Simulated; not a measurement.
**Quasiparticle gap of WO2 (2H monolayer)**

Wanted: the fundamental gap of WO2 (2H monolayer) with a many-body correction, and what it costs.

Program: an electronic-structure code. Level of theory: PBEsol, then G0W0 on it, plane waves, PAW. Results are calculated unless marked as measured.

**1. The starting structure**

The cell holds 3 atoms: 1 W and 2 O. Cell: a = 2.808 Å, b = 2.808 Å, c = 28.100 Å, α = 90.0°, β = 90.0°, γ = 120.0°. Vacuum lies along c.

The structure was relaxed with PBEsol. The runs that relaxed it are not among those shown. Spin-orbit coupling is left out unless a step names it. The Coulomb interaction is cut off across the vacuum.

**2. The PBEsol band structure**

The cheap functional maps the bands first; the places of the edges decide which points the dearer methods must see.

This step: DFT, PBEsol, plane waves, PAW; PAW set soft_1.

Input file input.yaml:

```yaml
crystal:
  lattice:
    - [2.8079840141, 0.0, 0.0]
    - [-1.4039920071, 2.4317854897, 0.0]
    - [0.0, 0.0, 28.1]
  atoms:
    - { symbol: W, position: [0.3333333333, 0.6666666667, 0.5] }
    - { symbol: O, position: [0.6666666667, 0.3333333333, 0.543690874] }
    - { symbol: O, position: [0.6666666667, 0.3333333333, 0.456309126] }
  periodic: [true, true, false]
kpoints:
  mp_grid: { grid: [9, 9, 1] }
  band_path:
    path:
      - [0, 0, 0]
      - [0.5, 0, 0]
      - [0.3333333333333, 0.3333333333333, 0]
      - [0, 0, 0]
    npoints: 10
hamiltonian:
  xc: pbesol
  pseudopotentials: { kind: paw, paw: { folder: soft_1 }, xc_functional: pbe }
scf:
  occupations: { method: fermi_dirac, width: 0.02 }
  n_extra_bands: 5
output:
  eigenvalues: true
  write_density: true
  write_potential: true
  elf: true
  volumetric_format: npy
```

Run with:

```
dft run input.yaml --threads 4 --pin off --max-ram 17510MiB --backend cpu --events-out ev --progress --plain --runs-dir out
```

Numbers of over 12 decimals in the logs are rounded to 6 here.

The program printed:

```text
scf.n_extra_bands = 5 over 13 filled bands (N_el = 26.0): the run solves 18 bands
Engine: dft, aarch64-unknown-linux-gnu
Pseudopotentials: kind: paw
Pseudopotential: W, paw, valence charge 14, recommended cutoff 420 eV (normal), soft_1/W.paw
Pseudopotential: O, paw, valence charge 6, recommended cutoff 420 eV (normal), soft_1/O.paw
Functional definition: PBEsol
  exchange = pbesol_x
  correlation = pbesol_c
Crystal: 3 atoms, lattice volume = 191.878 Å³
Basis set: ecut = 420 eV, 3777 PW (Γ)
Bands: 18, of which v1, the nominal top of the filled ones, is band 13 counted from 1 (12 counted from 0)
Symmetry: 12 space group operations
Space group: P-6m2 (ITA 187), of the structure as read, at distance tolerance 5.8e-5 Å
k-points: 12 of 81 (time reversal used)
Non-local potential: W, projectors of the file, l = 0: 3, l = 1: 2, l = 2: 2, l = 3: 1
Non-local potential: O, projectors of the file, l = 0: 2, l = 1: 2, l = 2: 1
PAW form: soft (Blöchl's): semilocal exchange-correlation on the pseudo side does not see the compensation charge
PAW frozen core: W, regenerated for the run's functional, and the local potential with it (the file was generated under x = pbe(κ = 0.804, μ = 0.219515), c = pbe(β = 0.066725))
PAW frozen core: O, regenerated for the run's functional, and the local potential with it (the file was generated under x = pbe(κ = 0.804, μ = 0.219515), c = pbe(β = 0.066725))
PAW one-centre angular grid: W, 590 points (default); XC on 64 Gauss nodes
PAW one-centre angular grid: O, 110 points (default); XC on 64 Gauss nodes
Initial density: superposition of atomic densities (neutral atoms: chi_scale 0, normalization atom)
Initial wavefunctions: pseudopotential atomic-orbital guess
Functional: x = pbesol(κ = 0.804, μ = 0.123457), c = pbesol(β = 0.046)
SCF iter   1: F=—  HF=-11382.343324 eV  |F-HF|=—  |Δ(HF+E_count)|=         —  Δρ=6.68e-2  dr2=9.21e0  ethr=3.10e-3  ⟨swp⟩=14.4  Hψ=2038  notcnv=0
preconditioner: auto → none  [insulator: Δε(μ)=1.940 eV  Ē_g=14.319 eV  σ=0.020 eV  W_gap=1.00  n_scr=16 (ndim 8)  ℏωp=11.4 eV  f_vac=0.795  D(μ)=0.00/eV (n_scr^D=0)  ε∞_Penn≈1.6]
SCF iter   2: F=—  HF=-11382.647089 eV  |F-HF|=—  |Δ(HF+E_count)|=   3.04e-1  Δρ=7.88e-2  dr2=1.34e1  ethr=3.10e-3  ⟨swp⟩=6.6  Hψ=983  notcnv=0  defer=12
preconditioner: auto → LDOS  [insulator: Δε(μ)=0.125 eV  Ē_g=11.962 eV  σ=0.020 eV  W_gap=0.91  n_scr=16 (ndim 8)  ℏωp=11.4 eV  f_vac=0.802  D(μ)=0.14/eV (n_scr^D=2)  ε∞_Penn≈1.9  β→1.0]
SCF iter   3: F=—  HF=-11380.235479 eV  |F-HF|=—  |Δ(HF+E_count)|=    2.41e0  Δρ=1.18e-2  dr2=7.90e-2  ethr=3.10e-3  ⟨swp⟩=5.3  Hψ=769  notcnv=0  defer=11
SCF iter   4: F=—  HF=-11380.225103 eV  |F-HF|=—  |Δ(HF+E_count)|=   1.04e-2  Δρ=2.40e-3  dr2=1.16e-2  ethr=3.04e-4  ⟨swp⟩=4.3  Hψ=701  notcnv=0  defer=12
SCF iter   5: F=—  HF=-11380.223374 eV  |F-HF|=—  |Δ(HF+E_count)|=   1.73e-3  Δρ=8.51e-4  dr2=2.44e-3  ethr=4.45e-5  ⟨swp⟩=3.1  Hψ=468  notcnv=0  defer=12
SCF iter   6: F=—  HF=-11380.222892 eV  |F-HF|=—  |Δ(HF+E_count)|=   4.81e-4  Δρ=1.95e-4  dr2=8.94e-5  ethr=9.37e-6  ⟨swp⟩=3.8  Hψ=523  notcnv=0  defer=12
SCF iter   7: F=—  HF=-11380.222965 eV  |F-HF|=—  |Δ(HF+E_count)|=   7.26e-5  Δρ=3.31e-5  dr2=2.12e-6  ethr=3.44e-7  ⟨swp⟩=3.8  Hψ=443  notcnv=0  defer=12
SCF iter   8: F=—  HF=-11380.222965 eV  |F-HF|=—  |Δ(HF+E_count)|=   3.19e-7  Δρ=9.32e-6  dr2=2.69e-7  ethr=8.15e-9  ⟨swp⟩=3.8  Hψ=488  notcnv=0  defer=12
SCF iter   9: F=-11380.222965 eV  HF=-11380.222965 eV  |F-HF|=7.57e-10  |Δ(HF+E_count)|=   5.53e-8  Δρ=8.12e-7  dr2=6.23e-10  ethr=3.85e-10  ⟨swp⟩=18.0  Hψ=1132  notcnv=0
SCF 1 converged in 9 iterations: F = -11380.222965 eV  dr2 = 6.23e-10
  greatest PAW one-centre occupation: 0.999 electrons in one spin orbital (limit 2), on the W atom at site 0 (counted from 0), in its partial waves of l = 0
NSCF: frozen V_eff on 31 k-points
WARN: The output density's exchange-correlation potential varies sharply where the density is thin. Do not read a vacuum level from v_tot or v_xc, or from such a field of the output density. On a cell that repeats whose density bears no net charge and no dipole along the vacuum's axis use v_es (v_loc + v_h of the components); under efield.dipole_correction with no amplitude use v_es + v_field, which holds any externa [...]
SCF converged after 9 iterations
Free energy (F): -11380.222965 eV
Harris-Foulkes:  -11380.222965 eV  (|F-HF|=7.57e-10)
Internal energy: -11380.222965 eV  (E = F + TS)
E sigma→0 (E₀):  -11380.222965 eV
Fermi energy:    -5.605160 eV
--- Per-component energies (eV) ---
  E_band       = -704.778490
  E_kinetic    = 757.430907
  E_local      = -54345.148109  (includes V_loc(G=0)·N_el)
  E_nonlocal   = 81.855631
  E_hartree    = 26731.147348
  E_xc         = -406.937085
  E_vxc        = -412.008820  (∫ρ·V_xc dr)
  E_paw        = -8763.932854  (= ΣΔE_a)
  E_vpaw       = -249.205379  (= ΣTr[D̂ρ^β])
  E_aug_tail   = 0.001698  (compensation charges beyond the density's cutoff)
  E_ewald      = 24565.067065
  E_core_change = 0.292434  (= ΣΔE_core)
  E_smearing   = -0.000000  (= −TS)
  E_closure    = -0.000000  (closes the sum)
  Σ components = -11380.222965   (vs F -11380.222965, Δ=0.00e0)
--- Band table (eV; the first three rows and the last of 12) ---
  k-point 0: bands = [... 9 lower, -10.9188, -10.9188, -9.9467, -6.3155, -4.3543, -4.3543, -3.3879, -3.3186, ... 1 higher]
  k-point 1: bands = [... 9 lower, -11.3702, -11.1615, -9.6942, -6.7485, -4.2911, -4.1173, -3.5062, -2.9830, ... 1 higher]
  k-point 2: bands = [... 9 lower, -11.7004, -11.5193, -9.6245, -7.7378, -4.0068, -3.6157, -3.4523, -2.2205, ... 1 higher]
  k-point 11: bands = [... 9 lower, -12.1719, -10.8392, -10.3144, -7.9497, -4.8810, -1.7214, -1.6001, -1.1146, ... 1 higher]
```

It took 5.5 s on 4 threads of Arm Neoverse N1, shared host; peak memory 0.41 GiB; 20 s of CPU time.

The column dr2 measures how far the density is from self-consistency, as an energy; F and HF (Harris–Foulkes) agree once it is small.

This step gave:

- filled bands: 13
- gap: 1.434 eV
- valence top at: Γ
- conduction bottom at: K
- least direct gap: 1.961 eV
- cell height: 28.1 Å
- thickness between outer atoms: 2.455 Å
- ionisation potential (top face): 6.315 eV
- electron affinity (top face): 4.881 eV

The gap is indirect, with the least direct gap 0.53 eV higher.

Electronic bands along the path, in eV, zero at the top of the highest nominally filled band:

| point | band 10 | band 11 | band 12 | band 13 | band 14 | band 15 | band 16 | band 17 |
| --- | --- | --- | --- | --- | --- | --- | --- | --- |
| Γ | -4.60 | -4.60 | -3.63 | 0.00 | 1.96 | 1.96 | 2.93 | 3.00 |
| halfway | -5.53 | -5.02 | -3.34 | -1.64 | 2.44 | 2.82 | 2.96 | 4.30 |
| M | -6.25 | -4.08 | -3.62 | -1.48 | 3.36 | 3.76 | 3.82 | 5.34 |
| halfway | -5.21 | -4.63 | -3.68 | -1.76 | 2.36 | 4.15 | 4.40 | 5.24 |
| K | -5.86 | -4.52 | -4.00 | -1.63 | 1.43 | 4.59 | 4.72 | 5.20 |
| halfway | -5.48 | -4.83 | -3.23 | -1.99 | 2.51 | 3.11 | 3.13 | 4.54 |
| Γ | -4.60 | -4.60 | -3.63 | 0.00 | 1.96 | 1.96 | 2.93 | 3.00 |

ELF in the ca plane at fractional y = 0.333, with atoms of O within 0.2 Å of it. It is the smooth field of the valence electrons, not physical close to the nuclei.

Ten even steps from '0' (0.00) to '9' (0.87), each cell a mean:
```
00000000000000001368985213789752000000000000
00000000000000002699777326879974100000000000
00000000000000003799558326748984100000000000
00000000000000002689887225879973100000000000
00000000000000001367874223688641000000000000
00000000000000000012321342233100000000000000
00000000000000000000011452110000000000000000
00000000000000000023431342244210000000000000
```
Columns run along c (16.0 Å, from fractional 0.19 to 0.76 of the cell), rows up along a (2.8 Å). Atoms in or near the plane, at fractional coordinates: O at (0.54, 0.67), O at (0.46, 0.67).

Electrostatic potential energy in the ca plane at fractional y = 0.333, with atoms of O within 0.2 Å of it. With pseudopotentials it is smooth inside the atoms' cores, unlike the true potential.

Ten even steps from '0' (-41 eV) to '9' (0 eV), each cell a mean:
```
99999999999999999997446656546999999999999999
99999999999999999983004776101799999999999999
99999999999999999981002775000699999999999999
99999999999999999994005776101799999999999999
99999999999999999998656556657999999999999999
99999999999999999999875224689999999999999999
99999999999999999999874113689999999999999999
99999999999999999999875324689999999999999999
```
Columns run along c (16.0 Å, from fractional 0.19 to 0.76 of the cell; values clipped at the 3rd and 97th percentile), rows up along a (2.8 Å). Atoms in or near the plane, at fractional coordinates: O at (0.54, 0.67), O at (0.46, 0.67).

[end of part 1 of 2]

[Paths, hosts, dates, memory and timing lines, banners, echoed tables and standing remarks are left out of the program output.]

[Logs are printed without paths, hosts, clocks, repeated set-up lines and the standing remarks that a program may print on its own settings, such as how far it seeks lower states.]

[Runs of the session that timed out or met a known fault of the program may be left out.]

[Cells called generated may have been cut or substituted from an entry of the Crystallography Open Database or the Materials Project.]

[Hosts, paths, dates, database ids (printed as entryN), source tags and the programs' standing remarks are cut or masked in the printed files.]
